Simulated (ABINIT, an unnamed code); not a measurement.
# AlGaP2 (zincblende [001] superlattice) (P-4m2): G0W0 on several meshes in ABINIT, part 2 of 2

Wanted: mesh dependence of G0W0 for AlGaP2 (zincblende [001] superlattice) (P-4m2).

ABINIT 10.8.3; LDA and many-body steps on it, plane waves. Known limits of the many-body steps: not at the basis limit; no spin-orbit coupling; coarse k mesh.

So far. Step 4 (4×4×4): The gap on the mesh goes from 1.44 eV to 2.27 eV, a correction of +0.83 eV. Step 5 (Empty states on the mesh, 2×2×2 mesh, 140 bands): On this mesh the gap is 1.439 eV.

The structure was built from a prototype and need not be the compound's stable phase.

**6. Screening, 2×2×2 mesh, 128 bands, screening to 176.9 eV**

This step: RPA screening on LDA, plane waves, norm-conserving pseudopotentials.

File run.abi:

```
acell 3*1.0 Angstrom
rprim 
  3.831797478269 -0.000000000000 -0.000000000000
  -0.000000000000 3.831797478269 0.000000000000
  -0.000000000000 0.000000000000 5.404841216857
ntypat 3
znucl 31 15 13
natom 4
typat 1 2 3 2
xred 
  -0.000000000000 -0.000000000000 0.125000000000
  0.500000000000 -0.000000000000 0.374237784154
  0.500000000000 0.500000000000 0.625000000000
  -0.000000000000 0.500000000000 0.875739439871
pp_dirpath "pseudos"
pseudos "Ga.upf, P.upf, Al.upf"
ecut 45
ngkpt 2 2 2
nshiftk 1
shiftk 0 0 0
kptopt 1
chksymbreak 0
istwfk *1
occopt 1
irdwfk 1
optdriver 3
nband 128
ecuteps 6.5
inclvkb 2
awtr 1
symchi 1
indata_prefix "in"
outdata_prefix "out"
tmpdata_prefix "tmp"
```

Launch:

```bash
> OMP_NUM_THREADS=1 mpirun -n 4 abinit run.abi > log
```

Numbers of over 12 decimals in the logs are rounded to 6 here.

Log:

```text
.Version 10.8.3 of ABINIT. v10.8.2 released Aug 2026.

 Symmetries : space group Pm m 2 (# 25); Bravais oP (primitive ortho.)
[... echo of the input left out ...]
== DATASET  1 ==================================================================
-   mpi_nproc: 4, omp_nthreads: 1 (-1 if OMP is not activated)

--- !DatasetInfo
iteration_state: {dtset: 1, }
dimensions: {natom: 4, nkpt: 8, mband: 128, nsppol: 1, nspinor: 1, nspden: 1, mpw: 7774, }
cutoff_energies: {ecut:  45.0, pawecutdg:  -1.0, }
electrons: {nelect:   3.40000000E+01, charge:   0.00000000E+00, occopt:   1.00000000E+00, tsmear:   1.00000000E-02, }

 SCREENING: Calculation of the susceptibility and dielectric matrices

 Based on a program developped by R.W. Godby, V. Olevano, G. Onida, and L. Reining.
 Incorporated in ABINIT by V. Olevano, G.-M. Rignanese, and M. Torrent.
.Using double precision arithmetic ; gwpc =  8

[... cell and pseudopotentials left out ...]
--------------------------------------------------------------------------------

 ==== K-mesh for the wavefunctions ====
 Number of points in the irreducible wedge :     8
[... list of points left out ...]
 Together with  4 symmetry operations and time-reversal symmetry
 yields     8 points in the full Brillouin Zone.

 ==== Q-mesh for the screening function ====
 Number of points in the irreducible wedge :     8
[... list of points left out ...]
 Together with  4 symmetry operations and time-reversal symmetry
 yields     8 points in the full Brillouin Zone.

 setmesh: FFT mesh size selected  =    32x   32x   45
          total number of points  =        46080

 vcoul_init : cutoff-mode = AUXILIARY_FUNCTION
 q-points for optical limit:   1
     1)      0.000010    0.000020    0.000030

- screening: taking advantage of time-reversal symmetry
- Maximum band index for partially occupied states nbvw = 17
- Remaining bands to be divided among processors   nbcw = 111
- Number of bands treated by each node ~27

 Number of electrons calculated from density =   34.0000; Expected =   34.0000
 average of density, n =  0.063488
 r_s =    1.5550
 omega_plasma =   24.3054 [eV]

 calculating chi0 at frequencies [eV] :
  1    0.000000E+00    0.000000E+00
  2    0.000000E+00    2.430540E+01

--------------------------------------------------------------------------------
  q-point number  1        q = ( 0.000000, 0.000000, 0.000000) [r.l.u.]
--------------------------------------------------------------------------------
[... chi0 elements left out ...]
 For q-point:  0.000010 0.000020 0.000030
  dielectric constant =  21.9597
  dielectric constant without local fields =  24.4789

  Average fulfillment of the sum rule on Im[epsilon] for q-point    1 :     48.27  [%]
[... wings left out ...]
  q-point number  2        q = ( 0.500000, 0.000000, 0.000000) [r.l.u.]
--------------------------------------------------------------------------------
[... chi0 elements left out ...]
  Average fulfillment of the sum rule on Im[epsilon] for q-point    2 :     50.65  [%]

 [... 6 further q-points ...]
```

Numbers from this step:

```
ε∞ with local fields, on this mesh, along the program's q direction : 21.96
the same without local fields                                       : 24.48
plasma frequency                                                    : 24.31 eV
plane waves in the screening matrix                                 : 403
```

**7. 2×2×2**

This step: G0W0 on LDA, plane waves, norm-conserving pseudopotentials.

run.abi: that of step 6 with these lines changed.

```diff
@@ -25,8 +25,17 @@
 irdwfk 1
-optdriver 3
+optdriver 4
 nband 128
+gwcalctyp 0
+ecutsigx 45
+symsigma 1
+nkptgw 2
+kptgw 
+  0.0000000000 0.0000000000 0.0000000000
+  0.5000000000 0.5000000000 0.0000000000
+bdgw 
+  16 19
+  15 19
 ecuteps 6.5
-inclvkb 2
-awtr 1
-symchi 1
+irdscr 1
+ppmodel 1
 indata_prefix "in"
```

Log:

```text
.Version 10.8.3 of ABINIT. v10.8.2 released Aug 2026.

 Symmetries : space group Pm m 2 (# 25); Bravais oP (primitive ortho.)
[... echo of the input left out ...]
== DATASET  1 ==================================================================
-   mpi_nproc: 4, omp_nthreads: 1 (-1 if OMP is not activated)

--- !DatasetInfo
iteration_state: {dtset: 1, }
dimensions: {natom: 4, nkpt: 8, mband: 128, nsppol: 1, nspinor: 1, nspden: 1, mpw: 7774, }
cutoff_energies: {ecut:  45.0, pawecutdg:  -1.0, }
electrons: {nelect:   3.40000000E+01, charge:   0.00000000E+00, occopt:   1.00000000E+00, tsmear:   1.00000000E-02, }

 SIGMA: Calculation of the GW corrections

 Based on a program developped by R.W. Godby, V. Olevano, G. Onida, and L. Reining.
 Incorporated in ABINIT by V. Olevano, G.-M. Rignanese, and M. Torrent.
.Using double precision arithmetic ; gwpc =  8

[... cell and pseudopotentials left out ...]
--------------------------------------------------------------------------------

 ==== K-mesh for the wavefunctions ====
 Number of points in the irreducible wedge :     8
[... list of points left out ...]
 Together with  4 symmetry operations and time-reversal symmetry
 yields     8 points in the full Brillouin Zone.

 ==== Q-mesh for screening function ====
 Number of points in the irreducible wedge :     8
[... list of points left out ...]
 Together with  4 symmetry operations and time-reversal symmetry
 yields     8 points in the full Brillouin Zone.

 vcoul_init : cutoff-mode = AUXILIARY_FUNCTION
 q-points for optical limit:   1
     1)      0.000010    0.000020    0.000030
 setmesh: FFT mesh size selected  =    45x   45x   64
          total number of points  =       129600

 Number of electrons calculated from density =   34.0000; Expected =   34.0000
[...]
number of omega for Sigma on real axis              0
 max omega for Sigma on real axis  [eV]           0.00
 zcut for avoiding poles [eV]                     0.10

 EPSILON^-1 parameters (SCR file):
 dimension of the eps^-1 matrix on file            403
 dimension of the eps^-1 matrix used               403
 number of plane-waves for wavefunctions          7731
 number of bands                                   128
 number of q-points in IBZ                           8
 number of frequencies                               2
 number of real frequencies                          1
 number of imag frequencies                          1

 matrix elements of self-energy operator (all in [eV])

 Perturbative Calculation

--- !SelfEnergy_ee
iteration_state: {dtset: 1, }
kpoint     : [   0.000,    0.000,    0.000, ]
spin       : 1
KS_gap     :    1.495
QP_gap     :    2.275
Delta_QP_KS:    0.780
data: !SigmaeeData |
     Band     E0 <VxcDFT>   SigX SigC(E0)      Z dSigC/dE  Sig(E)    E-E0       E
       16   4.796 -12.653 -14.925   1.787   0.779  -0.283 -13.031  -0.378   4.418
       17   4.796 -12.653 -14.925   1.787   0.779  -0.283 -13.031  -0.378   4.418
       18   6.291  -9.495  -5.016  -3.979   0.803  -0.245  -9.093   0.402   6.693
[...]
--- !SelfEnergy_ee
iteration_state: {dtset: 1, }
kpoint     : [   0.500,    0.500,    0.000, ]
spin       : 1
KS_gap     :    3.850
QP_gap     :    4.726
Delta_QP_KS:    0.876
data: !SigmaeeData |
     Band     E0 <VxcDFT>   SigX SigC(E0)      Z dSigC/dE  Sig(E)    E-E0       E
[...]
18   6.236  -9.262  -5.077  -3.734   0.808  -0.238  -8.897   0.365   6.600
       19   6.236  -9.262  -5.077  -3.734   0.808  -0.238  -8.897   0.364   6.600

== END DATASET(S) ==============================================================
================================================================================

 -outvars: echo values of variables after computation  --------
           etotal      0.0000000000E+00
            nband         128
             nkpt           8
          spgroup          25
 [... the other variables as echoed above ...]

 Calculation completed.
```

This step gave:

```
G0W0 gap on the points computed              : 2.182 eV
starting gap on the mesh                     : 1.439 eV
k of the valence top                         : 0, 0, 0
k of the conduction bottom                   : 0.5, 0.5, 0
Z at the valence top                         : 0.779
Z at the conduction bottom                   : 0.808
least direct G0W0 gap on the computed points : 2.275 eV
```

Against G0W0 in ABINIT (4×4×4 mesh, 128 bands, screening to 176.9 eV, Godby-Needs plasmon pole), the gap moves by −0.087 eV.

**8. The runs together**

```tsv
run	mesh	bands	screening cutoff (eV)	DFT gap (eV)	gap on the mesh (eV)	direct (eV)	ε∞ used
4×4×4	4×4×4	128	176.9	1.439	2.269	2.316	11.06
2×2×2	2×2×2	128	176.9	1.439	2.182	2.275	21.96
```

**9. What came out**

| Item | Value |
| --- | --- |
| 4×4×4 | 2.269 eV |
| 2×2×2 | 2.182 eV |
| known limits | not at the basis limit; no spin-orbit coupling; coarse k mesh |

**Reading.** 2×2×2: −0.087 eV against 4×4×4. Bands and cutoff are finite, so the gap is not at the basis limit. The miss can reach some tenths of an eV and take either sign; the mesh is an error of its own. In the G0W0 runs levels were corrected at 2 k points alone, so a gap called «on the mesh» is the least over those, and an edge elsewhere would be missed. The 4×4×4 mesh is coarse for this cell, which bears on the long-range parts of exchange and screening. The many-body steps are scalar-relativistic: spin-orbit coupling is not in them.

[Paths, hosts, dates, memory and timing lines, banners, echoed tables and standing remarks are left out of the program output.]

[Logs are printed without paths, hosts, clocks, repeated set-up lines and the standing remarks that a program may print on its own settings, such as how far it seeks lower states.]

[Runs of the session that timed out or met a known fault of the program may be left out.]

[Hosts, paths, dates, database ids (printed as entryN), source tags and the programs' standing remarks are cut or masked in the printed files.]

[G0W0 gaps are taken among the corrected bands and points alone; a level outside them can change the order at an edge.]

[Where the unnamed code stands beside ABINIT at settings called matched, ABINIT's density can come from a denser mesh and the files from another edition; pairs whose starting gaps differed by over 0.03 eV were left out, so agreement reads better than it is.]
